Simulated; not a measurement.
# C(111) slab, H on the bottom face (144 atoms): cheaper and dearer calculations compared

One fixed geometry of C(111) slab, H on the bottom face (144 atoms) is solved on a ladder of settings. A setting counts as converged where the r.m.s. difference of forces stays under 1 % of the r.m.s. force.

Method: Kohn-Sham DFT, PBE+D3(BJ), PAW (set soft_2), plane waves.

### 1. The structure

The cell holds 144 atoms: 128 C and 16 H. Its edges and angles: a = 10.089 Å, b = 10.089 Å, c = 17.783 Å, α = 90.0°, β = 90.0°, γ = 120.0°. It derives from C (diamond-structure). Diamond-structure C (a = 3.567 Å), (111) slab of 8 atomic planes, 4 x 4 surface cells, H on the broken bonds of the bottom face, 10 Å of vacuum; displaced by a Gaussian of 0.02 Å. Regions: slab, 128 atoms (128 C); hydrogen, 16 atoms (16 H). Vacuum lies along c.

What the set-up can't give: Beside vacuum, support functions can miss their usual error bounds without a warning. The main run has no spin polarisation, so any moments at edges, vacancies or dangling bonds can't form in it.

### 2. Plane-wave single point

The first run fixes the reference, at a cutoff of 420 eV.

File input.yaml:

```yaml
crystal:
  lattice:
    - [10.089, 0.0, 0.0]
    - [-5.0445, 8.73733, 0.0]
    - [0.0, 0.0, 17.78308]
  atoms:
    - { symbol: C, position: [0.33637, 0.91712, 0.37156] }
    - { symbol: C, position: [0.25108, 0.00238, 0.33999] }
    - { symbol: C, position: [0.1632, 0.83218, 0.48876] }
    - { symbol: C, position: [0.3326, 0.91378, 0.45844] }
    - { symbol: C, position: [0.25485, 0.00569, 0.60303] }
    - { symbol: C, position: [0.16814, 0.831, 0.57224] }
    - { symbol: C, position: [0.33152, 0.91537, 0.72073] }
    - { symbol: C, position: [0.25454, 0.00746, 0.69102] }
    - { symbol: C, position: [0.33537, 0.66856, 0.37203] }
    - { symbol: C, position: [0.2519, 0.7514, 0.34352] }
    - { symbol: C, position: [0.1656, 0.58272, 0.48676] }
    - { symbol: C, position: [0.32863, 0.66616, 0.45582] }
    - { symbol: C, position: [0.25428, 0.75313, 0.60027] }
    - { symbol: C, position: [0.16913, 0.58475, 0.57537] }
    - { symbol: C, position: [0.33239, 0.66546, 0.71869] }
    - { symbol: C, position: [0.24899, 0.75143, 0.68894] }
    - { symbol: C, position: [0.58218, 0.91184, 0.37274] }
    - { symbol: C, position: [0.50301, 0.00234, 0.34212] }
    - { symbol: C, position: [0.4161, 0.83264, 0.489] }
    - { symbol: C, position: [0.58299, 0.91862, 0.45768] }
    - { symbol: C, position: [0.50018, 0.99991, 0.6027] }
    - { symbol: C, position: [0.41896, 0.83166, 0.57284] }
    - { symbol: C, position: [0.58768, 0.91902, 0.71946] }
    - { symbol: C, position: [0.50346, 0.9995, 0.68953] }
    - { symbol: C, position: [0.33196, 0.41148, 0.37064] }
    - { symbol: C, position: [0.24891, 0.50044, 0.34159] }
    - { symbol: C, position: [0.16743, 0.33226, 0.48808] }
    - { symbol: C, position: [0.33259, 0.41617, 0.45904] }
    - { symbol: C, position: [0.24892, 0.49831, 0.6007] }
    - { symbol: C, position: [0.16682, 0.33361, 0.57453] }
    - { symbol: C, position: [0.32894, 0.41546, 0.71943] }
    - { symbol: C, position: [0.25084, 0.50252, 0.68887] }
    [... 106 atom lines left out ...]
    - { symbol: H, position: [0.49705, 0.24893, 0.28182] }
    - { symbol: H, position: [0.74849, 0.50062, 0.28181] }
    - { symbol: H, position: [0.00305, 0.74874, 0.27994] }
    - { symbol: H, position: [0.74972, 0.25043, 0.28404] }
    - { symbol: H, position: [0.0004, 0.49887, 0.28143] }
    - { symbol: H, position: [0.00263, 0.25108, 0.28181] }
kpoints:
  mp_grid: { grid: [2, 2, 1] }
hamiltonian:
  xc: pbe
  dispersion: d3bj
scf:
  occupations: { method: fermi_dirac, width: 0.025 }
output:
  forces: true
  populations: true
  dos:
    method: { smearing: { sigma: 0.08 } }
    de: 0.1
    projected:
      site_lists:
        C: [C]
        H: [H]
        hydrogen: [128, 129, 130, 131, 132, 133, 134, 135, 136, 137, 138, 139, 140, 141, 142, 143]
  eigenvalues: true
  write_density: true
  write_potential: true
  volumetric_format: npy
```

On the command line:

```
$ dft run input.yaml --threads 4 --pin off --max-ram 8192MiB --backend cpu --events-out ev --progress --plain --runs-dir out
```

Numbers of over 12 decimals in the logs are rounded to 6 here.

What it wrote:

```text
Engine: dft, aarch64-unknown-linux-gnu
Pseudopotentials: kind: paw
Pseudopotential: C, paw, valence charge 4, recommended cutoff 420 eV (normal), C.paw
Pseudopotential: H, paw, valence charge 1, recommended cutoff 420 eV (normal), H.paw
[... 5 lines on functional and potentials left out ...]
Crystal: 144 atoms, lattice volume = 1567.595 Å³
Basis set: ecut = 420 eV, 30671 PW (Γ), exchange–correlation on 144×144×240 points (8 copies of the dense FFT grid, shifted against one another)
Bands: 408, of which v1, the nominal top of the filled ones, is band 264 counted from 1 (263 counted from 0)
Symmetry: 1 space group operations
Space group: P1 (ITA 1), of the structure as read, at distance tolerance 1.2e-4 Å
k-points: 4
[... 5 lines on functional and potentials left out ...]
Initial density: superposition of atomic densities (neutral atoms: chi_scale 0, normalization atom), corrected by the library's trained network
Initial wavefunctions: pseudopotential atomic-orbital guess
Functional: x = pbe(κ = 0.804, μ = 0.219515), c = pbe(β = 0.066725)
SCF iter   1: F=—  HF=-32342.848046 eV  |F-HF|=—  |Δ(HF+E_count)|=         —  Δρ=1.92e-2  dr2=2.90e1  ethr=1.77e-3  ⟨swp⟩=8.2  Hψ=9232  notcnv=0  defer=371
preconditioner: auto → LDOS  [metal: Δε(μ)=0.040 eV  Ē_g=15.938 eV  σ=0.025 eV  W_gap=0.37  n_scr=324 (ndim 8)  ℏωp=21.6 eV  f_vac=0.425  D(μ)=39.73/eV (n_scr^D=246)  β→1.0]
SCF iter   2: F=—  HF=-32341.887976 eV  |F-HF|=—  |Δ(HF+E_count)|=   9.60e-1  Δρ=1.58e-2  dr2=1.34e1  ethr=1.77e-3  ⟨swp⟩=3.0  Hψ=2530  notcnv=0  defer=525
SCF iter   3: F=—  HF=-32340.762609 eV  |F-HF|=—  |Δ(HF+E_count)|=    1.13e0  Δρ=8.83e-3  dr2=3.23e0  ethr=1.77e-3  ⟨swp⟩=2.0  Hψ=2308  notcnv=0  defer=524
SCF iter   4: F=—  HF=-32340.578468 eV  |F-HF|=—  |Δ(HF+E_count)|=   1.84e-1  Δρ=6.91e-3  dr2=2.16e0  ethr=6.11e-4  ⟨swp⟩=2.2  Hψ=1787  notcnv=0  defer=525
SCF iter   5: F=—  HF=-32340.417672 eV  |F-HF|=—  |Δ(HF+E_count)|=   1.61e-1  Δρ=4.69e-3  dr2=1.03e0  ethr=4.09e-4  ⟨swp⟩=2.8  Hψ=1903  notcnv=0  defer=525
SCF iter   6: F=—  HF=-32340.358185 eV  |F-HF|=—  |Δ(HF+E_count)|=   5.95e-2  Δρ=3.03e-3  dr2=4.71e-1  ethr=1.95e-4  ⟨swp⟩=2.0  Hψ=1902  notcnv=0  defer=525
SCF iter   7: F=—  HF=-32340.336158 eV  |F-HF|=—  |Δ(HF+E_count)|=   2.20e-2  Δρ=1.88e-3  dr2=1.66e-1  ethr=8.92e-5  ⟨swp⟩=3.2  Hψ=1613  notcnv=0  defer=525
SCF iter   8: F=—  HF=-32340.314745 eV  |F-HF|=—  |Δ(HF+E_count)|=   2.14e-2  Δρ=1.27e-3  dr2=7.55e-2  ethr=3.14e-5  ⟨swp⟩=3.0  Hψ=1769  notcnv=0  defer=525
SCF iter   9: F=—  HF=-32340.313504 eV  |F-HF|=—  |Δ(HF+E_count)|=   1.24e-3  Δρ=8.79e-4  dr2=2.80e-2  ethr=1.43e-5  ⟨swp⟩=2.0  Hψ=1817  notcnv=0  defer=525
SCF iter  10: F=—  HF=-32340.309270 eV  |F-HF|=—  |Δ(HF+E_count)|=   4.23e-3  Δρ=5.43e-4  dr2=9.44e-3  ethr=5.30e-6  ⟨swp⟩=2.0  Hψ=2102  notcnv=0  defer=525
[...]
SCF iter  14: F=—  HF=-32340.309756 eV  |F-HF|=—  |Δ(HF+E_count)|=   3.55e-5  Δρ=1.18e-4  dr2=3.79e-4  ethr=1.59e-7  ⟨swp⟩=2.0  Hψ=1729  notcnv=0  defer=525
SCF iter  15: F=—  HF=-32340.309780 eV  |F-HF|=—  |Δ(HF+E_count)|=   2.40e-5  Δρ=8.28e-5  dr2=1.94e-4  ethr=7.17e-8  ⟨swp⟩=2.0  Hψ=1928  notcnv=0  defer=525
SCF iter  16: F=—  HF=-32340.309787 eV  |F-HF|=—  |Δ(HF+E_count)|=   6.85e-6  Δρ=5.21e-5  dr2=8.38e-5  ethr=3.68e-8  ⟨swp⟩=2.2  Hψ=2050  notcnv=0  defer=525
SCF iter  17: F=—  HF=-32340.308970 eV  |F-HF|=—  |Δ(HF+E_count)|=   8.17e-4  Δρ=3.75e-5  dr2=4.75e-5  ethr=1.59e-8  ⟨swp⟩=1.0  Hψ=1632  notcnv=0  defer=525
SCF iter  18: F=—  HF=-32340.308973 eV  |F-HF|=—  |Δ(HF+E_count)|=   3.04e-6  Δρ=1.90e-5  dr2=1.43e-5  ethr=8.99e-9  ⟨swp⟩=2.0  Hψ=1506  notcnv=0  defer=525
SCF iter  19: F=—  HF=-32340.308974 eV  |F-HF|=—  |Δ(HF+E_count)|=   8.34e-7  Δρ=8.93e-6  dr2=3.32e-6  ethr=2.71e-9  ⟨swp⟩=2.0  Hψ=1792  notcnv=0  defer=525
SCF iter  20: F=—  HF=-32340.308975 eV  |F-HF|=—  |Δ(HF+E_count)|=   7.95e-7  Δρ=6.15e-6  dr2=1.32e-6  ethr=6.29e-10  ⟨swp⟩=2.0  Hψ=1867  notcnv=0  defer=525
SCF iter  21: F=—  HF=-32340.308976 eV  |F-HF|=—  |Δ(HF+E_count)|=   1.41e-6  Δρ=3.24e-6  dr2=4.44e-7  ethr=2.51e-10  ⟨swp⟩=2.2  Hψ=2044  notcnv=0  defer=525
SCF iter  22: F=—  HF=-32340.308977 eV  |F-HF|=—  |Δ(HF+E_count)|=   2.63e-8  Δρ=1.95e-6  dr2=1.44e-7  ethr=8.41e-11  ⟨swp⟩=2.0  Hψ=1928  notcnv=0  defer=525
SCF iter  23: F=-32340.308977 eV  HF=-32340.308977 eV  |F-HF|=5.29e-9  |Δ(HF+E_count)|=   2.26e-8  Δρ=1.33e-6  dr2=6.37e-8  ethr=1.89e-11  ⟨swp⟩=30.0  Hψ=19745  notcnv=0
SCF 1 converged in 23 iterations: F = -32340.308977 eV  dr2 = 6.37e-8
  greatest PAW one-centre occupation: 0.663 electrons in one spin orbital (limit 2), on the C atom at site 54 (counted from 0), in its partial waves of l = 0
WARN: The output density's exchange-correlation potential varies sharply where the density is thin. Do not read a vacuum level from v_tot or v_xc, or from such a field of the output density. On a cell that repeats whose density bears no net charge and no dipole along the vacuum's axis use v_es (v_loc + v_h of the components); [...]
SCF converged after 23 iterations
the last check of whether an eigenvalue changes by more than its tolerance under the output density was not made (no_room)
Free energy (F): -32340.308977 eV
Harris-Foulkes:  -32340.308977 eV  (|F-HF|=5.29e-9)
Internal energy: -32340.079407 eV  (E = F + TS)
E sigma→0 (E₀):  -32340.194192 eV
Entropy (-TS):   -0.229569 eV (-1.594 meV/atom)
Fermi energy:    4.508650 eV
--- Per-component energies (eV) ---
  E_band       = -2553.819853
  E_kinetic    = 11934.697586
  E_local      = -242895.619946  (includes V_loc(G=0)·N_el)
  E_nonlocal   = 3450.142782
  E_hartree    = 116843.405694
  E_xc         = -6343.332036
  E_vxc        = -7876.442367  (∫ρ·V_xc dr)
  E_paw        = -12701.172631  (= ΣΔE_a)
  E_vpaw       = -853.313259  (= ΣTr[D̂ρ^β])
  E_aug_tail   = -0.021026  (compensation charges beyond the density's cutoff)
  E_ewald      = 97392.850214
  E_disp       = -21.030045  (pairwise vdW)
  E_smearing   = -0.229569  (= −TS)
  E_closure    = 0.000000  (closes the sum)
  Σ components = -32340.308977   (vs F -32340.308977, Δ=0.00e0)
--- Forces (eV/Å), atoms counted from 1 ---
  atom   1  C     -0.96746908     0.16455015    -1.02199602
  atom   2  C      0.18280557    -0.62487404     3.95522266
  atom   3  C      1.11415117     0.28673852    -2.13938335
  atom   4  C     -0.56426196     0.91369195     0.55788629
  atom   5  C     -0.35043044    -1.51917515    -0.88609966
  atom   6  C     -0.75262184     1.67264678     2.08018172
  atom   7  C      0.48066084     0.38519319    -4.40668256
  atom   8  C     -0.05659839    -2.07438814     4.04367835
  atom   9  C     -0.57900206    -0.56209645    -2.07793223
  atom  10  C     -0.09552220     0.11224163    -0.31996812
  atom  11  C      0.23951257     0.51400474    -0.03212397
  atom  12  C      2.18465748     0.39227302     2.29355408
  atom  13  C     -0.23665978    -1.10330838     0.63621716
  atom  14  C     -0.56585917    -0.08066543    -1.51629930
[...]
atom 143  H      0.00633641     0.07103662    -0.68666756
  atom 144  H     -0.10606024    -0.09605686    -0.70050605
  max |Σ_I F_I| component: 1.11e-5 eV/Å
--- Band table (eV) ---
  k-point 0: bands = ["-17.5179", "-16.3085", "-16.0657", "-16.0526", [... 392 levels ...], "13.4775", "13.5179", "13.5295", "13.5584", "13.6036", "13.6241", "13.6492", "13.6557", "13.6781", "13.6912", "13.7088", "13.7558"]
[...]
--- Löwdin populations: 144 sites ---
  site symbol       q [e]
     0      C      3.9649
     1      C      4.1514
     2      C      3.9805
[...]
143      H      0.8317
  spilling = 0.005253 (of n_electrons = 528.000000)
```

Wall time 3.1 min (4 threads of Arm Neoverse V2, shared host); peak memory 6.5 GiB.

The program notes that it cut back its work space to fit the memory limit and the exchange-correlation potential is rough where the density is thin.

Numbers from this run:

- free energy: -32340.3090 eV
- free energy per atom: -224.5855 eV/atom
- SCF cycles: 23
- r.m.s. force component: 1.535 eV/Å
- longest force: 5.608 eV/Å
- Fermi energy: 4.509 eV
- levels partly filled by over 2 per cent: 41
- spilling of the projection: 0.005253

The r.m.s. force component of 1.5 eV/Å sets the scale for the differences below.

### 3. Functional PBEsol+D3(BJ)

PBEsol restores the gradient expansion of exchange for slowly varying densities and usually gives shorter bonds in solids than PBE. Besides, the parameters of the dispersion term change with the functional.

This step: Kohn-Sham DFT, PBEsol+D3(BJ), PAW (set soft_2), plane waves.

input.yaml, the sections that differ from step 2:

```yaml
hamiltonian:
  xc: pbesol
  dispersion: d3bj
output:
  forces: true
  populations: true
  dos:
    method: { smearing: { sigma: 0.1 } }
    de: 0.1
    projected:
      site_lists:
        C: [C]
        H: [H]
        hydrogen: [128, 129, 130, 131, 132, 133, 134, 135, 136, 137, 138, 139, 140, 141, 142, 143]
  eigenvalues: true
# crystal, kpoints, scf: as in step 2
```

What it wrote:

```text
[...]
Crystal: 144 atoms, lattice volume = 1567.595 Å³
Basis set: ecut = 420 eV, 30671 PW (Γ), exchange–correlation on 144×144×240 points (8 copies of the dense FFT grid, shifted against one another)
Bands: 408, of which v1, the nominal top of the filled ones, is band 264 counted from 1 (263 counted from 0)
Symmetry: 1 space group operations
[...]
k-points: 4
[...]
SCF iter   1: F=—  HF=-31798.441989 eV  |F-HF|=—  |Δ(HF+E_count)|=         —  Δρ=1.94e-2  dr2=2.89e1  ethr=1.77e-3  ⟨swp⟩=8.8  Hψ=9232  notcnv=0  defer=369
[...]
SCF iter  22: F=—  HF=-31795.889779 eV  |F-HF|=—  |Δ(HF+E_count)|=   3.22e-8  Δρ=2.00e-6  dr2=1.56e-7  ethr=8.38e-11  ⟨swp⟩=2.0  Hψ=1851  notcnv=0  defer=525
SCF iter  23: F=-31795.889779 eV  HF=-31795.889779 eV  |F-HF|=2.85e-9  |Δ(HF+E_count)|=  9.57e-10  Δρ=1.27e-6  dr2=6.17e-8  ethr=1.89e-11  ⟨swp⟩=27.2  Hψ=13833  notcnv=0
SCF 1 converged in 23 iterations: F = -31795.889779 eV  dr2 = 6.17e-8
[...]
SCF converged after 23 iterations
[...]
Free energy (F): -31795.889779 eV
[...]
Internal energy: -31795.663784 eV  (E = F + TS)
E sigma→0 (E₀):  -31795.776781 eV
Entropy (-TS):   -0.225995 eV (-1.569 meV/atom)
Fermi energy:    4.469580 eV
[...]
Σ components = -31795.889779   (vs F -31795.889779, Δ=0.00e0)
--- Forces (eV/Å), atoms counted from 1 ---
  atom   1  C     -0.95995164     0.17145442    -0.98563361
  atom   2  C      0.19050841    -0.61874639     4.24337229
  atom   3  C      1.10467862     0.28884388    -2.13544222
  atom   4  C     -0.56336813     0.90038118     0.55442917
[...]
atom 144  H     -0.08946143    -0.08877591    -0.85161540
  max |Σ_I F_I| component: 1.49e-5 eV/Å
--- Band table (eV) ---
[...]
--- Löwdin populations: 144 sites ---
  site symbol       q [e]
     0      C      3.9656
     1      C      4.1584
     2      C      3.9817
[...]
143      H      0.8278
  spilling = 0.004952 (of n_electrons = 528.000000)
```

Wall time 3 min (4 threads); peak memory 6.5 GiB; 12 min of CPU time.

Forces differ from the reference by 67 meV/Å r.m.s., 4.3 % of their size.

### 4. Support functions medium

The cell is solved in localised support functions.

This step: Kohn-Sham DFT, PBE+D3(BJ), PAW (set soft_2), localised support functions (medium).

input.yaml, the sections that differ from step 3:

```yaml
hamiltonian:
  xc: pbe
  dispersion: d3bj
scf:
  occupations: { method: fermi_dirac, width: 0.025 }
  eigensolver: { kind: { support_functions: { accuracy: medium } } }
  mixing: { beta: 0.4 }
  max_iter: 150
output:
  forces: true
  eigenvalues: true
# crystal, kpoints: as in step 3
```

What it wrote:

```text
Warning: scf.eigensolver.kind.support_functions: disabling space-group detection — the functions' gradient is summed over unrotated k-points, so no spatial operation reduces the k-mesh or symmetrises the density; time reversal is kept, so that k and −k are solved as one point where they differ and the mesh holds both, and exact exchange and, on two spinor components, a DFT+U term hold to it where the run has them: [...]
settings of this run that can trade accuracy for cost: scf.eigensolver.kind.support_functions [...]
[...]
Crystal: 144 atoms, lattice volume = 1567.595 Å³
Basis set: ecut = 420 eV, 30671 PW (Γ), exchange–correlation on 144×144×240 points (8 copies of the dense FFT grid, shifted against one another)
Bands: 317, of which v1, the nominal top of the filled ones, is band 264 counted from 1 (263 counted from 0)
Symmetry: 1 space group operations
k-points: 4
[...]
SCF iter   1: F=—  HF=-32354.183587 eV  |F-HF|=—  |Δ(HF+E_count)|=         —  Δρ=8.83e-2  dr2=1.07e2  ethr=1.00e-1
[...]
SCF iter  20: F=—  HF=-32340.855519 eV  |F-HF|=—  |Δ(HF+E_count)|=   1.14e-5  Δρ=1.39e-5  dr2=4.61e-6  ethr=2.23e-9  κ⁻¹=2.2e-5(r=7)
SCF iter  21: F=-32340.855521 eV  HF=-32340.855521 eV  |F-HF|=6.38e-9  |Δ(HF+E_count)|=   1.73e-6  Δρ=9.20e-6  dr2=2.03e-6  ethr=8.73e-10
SCF 1 converged in 21 iterations: F = -32340.864459 eV  dr2 = 2.03e-6
[...]
SCF converged after 21 iterations
Stability not checked: this state was not tested for a lower state beside it, because the mixer in use, unlike msr1, does not test its closes by its own steps (another_mixer; see scf.mixing.algorithm and scf.lower_state_search)
Free energy (F): -32340.864459 eV
[...]
Internal energy: -32340.634914 eV  (E = F + TS)
E sigma→0 (E₀):  -32340.749686 eV
Entropy (-TS):   -0.229545 eV (-1.594 meV/atom)
Fermi energy:    4.508490 eV
[...]
Σ components = -32340.864459   (vs F -32340.864459, Δ=0.00e0)
--- Forces (eV/Å), atoms counted from 1 ---
  atom   1  C     -0.96828525     0.16444487    -1.01949801
  atom   2  C      0.18314066    -0.62541230     3.94631023
  atom   3  C      1.11442571     0.28731998    -2.13913612
  atom   4  C     -0.56431854     0.91400146     0.55718428
[...]
atom 144  H     -0.10639550    -0.09641088    -0.69205365
  max |Σ_I F_I| component: 2.57e-3 eV/Å
--- Band table (eV) ---
[...]
```

It took 3.5 min on 4 threads; peak memory 3.7 GiB.

The program notes that the band table was not solved further than the SCF left it and it switched symmetry off.

Keys that differ from the reference: support_functions.accuracy = "medium", scf.max_iter = 150 and scf.mixing.beta = 0.4.

Forces differ from the reference by 2.5 meV/Å r.m.s., 0.16 % of their size, well within a tolerance of 1 %; the energy by -3.9 meV/atom.

(Part 1 of 3 ends here.)

[Logs are printed without paths, hosts, clocks, repeated set-up lines and the standing remarks that a program may print on its own settings, such as how far it seeks lower states.]

[Hosts, paths, dates, database ids (printed as entryN), source tags and the programs' standing remarks are cut or masked in the printed files.]
